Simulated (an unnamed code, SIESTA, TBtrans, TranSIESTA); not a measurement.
# Transport through CN in line between two Zr chains

Aim: how much does the transmission of CN in line between two Zr chains hang on the level of theory, and what does each level cost? The current runs along the third cell vector; the first and last atoms are layers of the leads.

Program: SIESTA 5.4.2, TranSIESTA 5.4.2, TBtrans 5.4.2 and the unnamed code. Level of theory: PBE, numerical atomic orbitals (DZP), PseudoDojo norm-conserving files converted to PSML; other levels are named step by step, in the first sound run; inputs show where later runs differ. Results are calculated unless marked as measured.

## Step 1: Starting point

The cell holds 12 atoms: 10 Zr, 1 C and 1 N. Its edges and angles: a = 9.000 Å, b = 9.000 Å, c = 28.216 Å, α = 90.0°, β = 90.0°, γ = 90.0°. Regions: left electrode layer, 3 atoms (3 Zr); scattering region, 6 atoms (4 Zr, 1 C and 1 N); right electrode layer, 3 atoms (3 Zr). Vacuum lies along a and b. The structure's axis is c.

Coordinates:

```cif
data_structure
_symmetry_space_group_name_H-M 'P 1'
_symmetry_Int_Tables_number 1
_cell_length_a 9.0000
_cell_length_b 9.0000
_cell_length_c 28.2163
_cell_angle_alpha 90.000
_cell_angle_beta 90.000
_cell_angle_gamma 90.000
_cell_volume 2285.52
loop_
_atom_site_label
_atom_site_type_symbol
_atom_site_fract_x
_atom_site_fract_y
_atom_site_fract_z
_atom_site_occupancy
Zr1 Zr 0.50000 0.50000 0.04607 1
Zr2 Zr 0.50000 0.50000 0.13822 1
Zr3 Zr 0.50000 0.50000 0.23036 1
Zr4 Zr 0.50000 0.50000 0.32251 1
Zr5 Zr 0.50000 0.50000 0.41465 1
C6 C 0.50000 0.50000 0.47952 1
N7 N 0.50000 0.50000 0.52134 1
Zr8 Zr 0.50000 0.50000 0.58535 1
Zr9 Zr 0.50000 0.50000 0.67749 1
Zr10 Zr 0.50000 0.50000 0.76964 1
Zr11 Zr 0.50000 0.50000 0.86178 1
Zr12 Zr 0.50000 0.50000 0.95393 1
```

## Step 2: One principal layer of the lead

The half-infinite leads enter through self-energies, which come from the Hamiltonian of one bulk principal layer. This run also gives the lead's Fermi level, to which the junction is matched.

Input file ELEC.fdf:

```
SystemLabel ELEC
NumberOfAtoms 3
NumberOfSpecies 3
%block ChemicalSpeciesLabel
  1 40 Zr
  2 6 C
  3 7 N
%endblock ChemicalSpeciesLabel
LatticeConstant 1.0 Ang
%block LatticeVectors
  9.000000 0.000000 0.000000
  0.000000 9.000000 0.000000
  0.000000 0.000000 7.800000
%endblock LatticeVectors
AtomicCoordinatesFormat Ang
%block AtomicCoordinatesAndAtomicSpecies
  4.500000 4.500000 1.300000 1
  4.500000 4.500000 3.900000 1
  4.500000 4.500000 6.500000 1
%endblock AtomicCoordinatesAndAtomicSpecies
XC.Functional GGA
XC.Authors PBE
PAO.BasisSize DZP
PAO.EnergyShift 0.01 Ry
PAO.SplitNorm 0.15
Mesh.Cutoff 300 Ry
ElectronicTemperature 300 K
Spin non-polarized
MaxSCFIterations 200
SCF.MustConverge true
SCF.DM.Tolerance 0.0001
SCF.H.Tolerance 0.001 eV
SCF.Mixer.Method Pulay
SCF.Mixer.Weight 0.1
SCF.Mixer.History 10
WriteMullikenPop 1
%block kgrid.MonkhorstPack
  1 0 0 0.0
  0 1 0 0.0
  0 0 40 0.0
%endblock kgrid.MonkhorstPack
Diag.ParallelOverK true
TS.HS.Save true
TS.DE.Save true
```

Command:

```
$ OMP_NUM_THREADS=1 mpirun -n 2 siesta ELEC.fdf > dzp.lead.out
```

The log of the run:

```text
[set-up: chosen lines alone; mixer, timer, moment and ruler lines and repeats of a warning are left out throughout]
                           *  WELCOME TO SIESTA  *
reinit: Reading from file ELEC.fdf
reinit: System Label: ELEC
Semicore shell(s) with  8 electrons included in the valence for Zr
%block PAO.Basis                 # Define Basis set
# WARNING: This information might be incomplete!
Zr                    5                    # Species label, number of l-shells
 n=4   0   1                         # n, l, Nzeta
   3.170
   1.000
 n=5   0   2                         # n, l, Nzeta
   7.890      5.955
   1.000      1.000
 n=4   1   1                         # n, l, Nzeta
   3.633
   1.000
 n=5   1   1                         # n, l, Nzeta
   7.890
   1.000
 n=4   2   2                         # n, l, Nzeta
   6.204      4.343
   1.000      1.000
C                     2                    # Species label, number of l-shells
 n=2   0   2                         # n, l, Nzeta
   4.484      3.048
   1.000      1.000
 n=2   1   2 P   1                   # n, l, Nzeta, Polarization, NzetaPol
   5.436      3.692
   1.000      1.000
N                     2                    # Species label, number of l-shells
 n=2   0   2                         # n, l, Nzeta
   3.944      2.617
   1.000      1.000
 n=2   1   2 P   1                   # n, l, Nzeta, Polarization, NzetaPol
   4.781      3.167
   1.000      1.000
%endblock PAO.Basis
siesta: System type = chain
initatomlists: Number of atoms, orbitals, and projectors:      3    57    54
redata: Spin configuration                          = none
redata: Mesh Cutoff                                 =   300.0000 Ry
redata: Max. number of SCF Iter                     =      200
Total number of electrons:    36.000000
siesta: k-grid: Number of k-points = 21
Attempting to read DM from file... Failed...
InitMesh: MESH = 96 x 96 x 90 = 829440
InitMesh: Mesh cutoff (required, used) =   300.000   314.456 Ry
[...]
iscf     Eharris(eV)        E_KS(eV)     FreeEng(eV)     dDmax    Ef(eV) dHmax(eV)
   scf:    1    -4108.007036    -4117.091171    -4117.099062  0.938818 -3.288448  2.152789
   scf:    2    -4117.348106    -4117.222335    -4117.230638  0.046753 -3.170708  1.726865
   scf:    3    -4117.767401    -4117.544252    -4117.561677  0.177931 -2.726717  0.687286
   scf:    4    -4117.620935    -4117.599211    -4117.631717  0.093844 -2.964942  0.639944
   scf:    5    -4117.580944    -4117.607865    -4117.646894  0.062829 -2.809660  0.234679
   scf:    6    -4117.603913    -4117.606695    -4117.646028  0.025778 -2.877001  0.216577
   scf:    7    -4117.634339    -4117.623918    -4117.659383  0.046415 -2.785850  0.037958
   scf:    8    -4117.623795    -4117.623875    -4117.658997  0.003507 -2.781719  0.049885
   scf:    9    -4117.623429    -4117.623730    -4117.659590  0.007317 -2.797832  0.008909
   scf:   10    -4117.623373    -4117.623557    -4117.659614  0.001993 -2.800805  0.006527
mix: Pulay -- inversion failed, > SVD [rank/size] 5 / 9
   scf:   11    -4117.623592    -4117.623575    -4117.659616  0.000318 -2.799973  0.003526
   scf:   12    -4117.623632    -4117.623603    -4117.659616  0.000521 -2.798735  0.000891
   scf:   13    -4117.623574    -4117.623589    -4117.659617  0.000154 -2.799069  0.000178
   scf:   14    -4117.623587    -4117.623588    -4117.659617  0.000020 -2.799041  0.000079
SCF Convergence by DM+H criterion
max |DM_out - DM_in|         :     0.0000197016
max |H_out - H_in|      (eV) :     0.0000788352
SCF cycle converged after 14 iterations
[...]
siesta: E_KS(eV) =            -4117.6236
[...]
Max    0.000000    constrained
[...]
siesta: Final energy (eV):
siesta:  Band Struct. =    -901.240893
siesta:       Kinetic =    1196.121835
siesta:       Hartree =    2708.369058
siesta:         Edftu =       0.000000
siesta:       Eso     =       0.000000
siesta:    Ext. field =       0.000000
siesta:         Exch. =    -756.075036
siesta:         Corr. =     -56.779935
siesta:     Bulk bias =       0.000000
siesta:   Exch.-corr. =    -812.854972
siesta:  Ion-electron =   -6843.706411
siesta:       Ion-ion =    -365.553098
siesta:       Ekinion =       0.000000
siesta: D3 dispersion =       0.000000
siesta:         Total =   -4117.623588
siesta:         Fermi =      -2.799041
[...]
WARNING: BASIS_ENTHALPY and BASIS_HARRIS_ENTHALPY files are deprecated. They will be removed in future releases.
[...]
Mulliken Atomic Populations:
Atom #   charge [q] valence [e]  Species
     1    -0.000000   12.000000  Zr
     2     0.000000   12.000000  Zr
     3     0.000000   12.000000  Zr
--------------------
 Total    -0.000000
[...]
Job completed
Job completed
```

It took 9.1 s on 2 MPI ranks of Arm Neoverse V2, shared host; peak memory 0.48 GiB.

Numbers from this step:

* free energy: -4117.6596 eV
* Fermi energy: -2.799 eV
* orbitals: 57
* largest coupling past the next principal layer: 0 eV

SIESTA lists orbital radii in bohr. The longest on the lead's atoms, 7.89 bohr, is 4.18 Å, so two such orbitals overlap up to 8.35 Å; the nearest atoms of layers two apart are 10.40 Å apart. The projectors of the pseudopotentials let the Hamiltonian reach a little farther than the overlap.

A principal layer may touch only the next one. The stored Hamiltonian has no element past the next layer.

(Continued in part 2 of 6.)

[Logs are printed without paths, hosts, clocks, repeated set-up lines and the standing remarks that a program may print on its own settings, such as how far it seeks lower states.]

[Hosts, paths, dates, database ids (printed as entryN), source tags and the programs' standing remarks are cut or masked in the printed files.]

[The hand estimate by Mott's formula is printed only where it lies within 25 % of the full integral.]
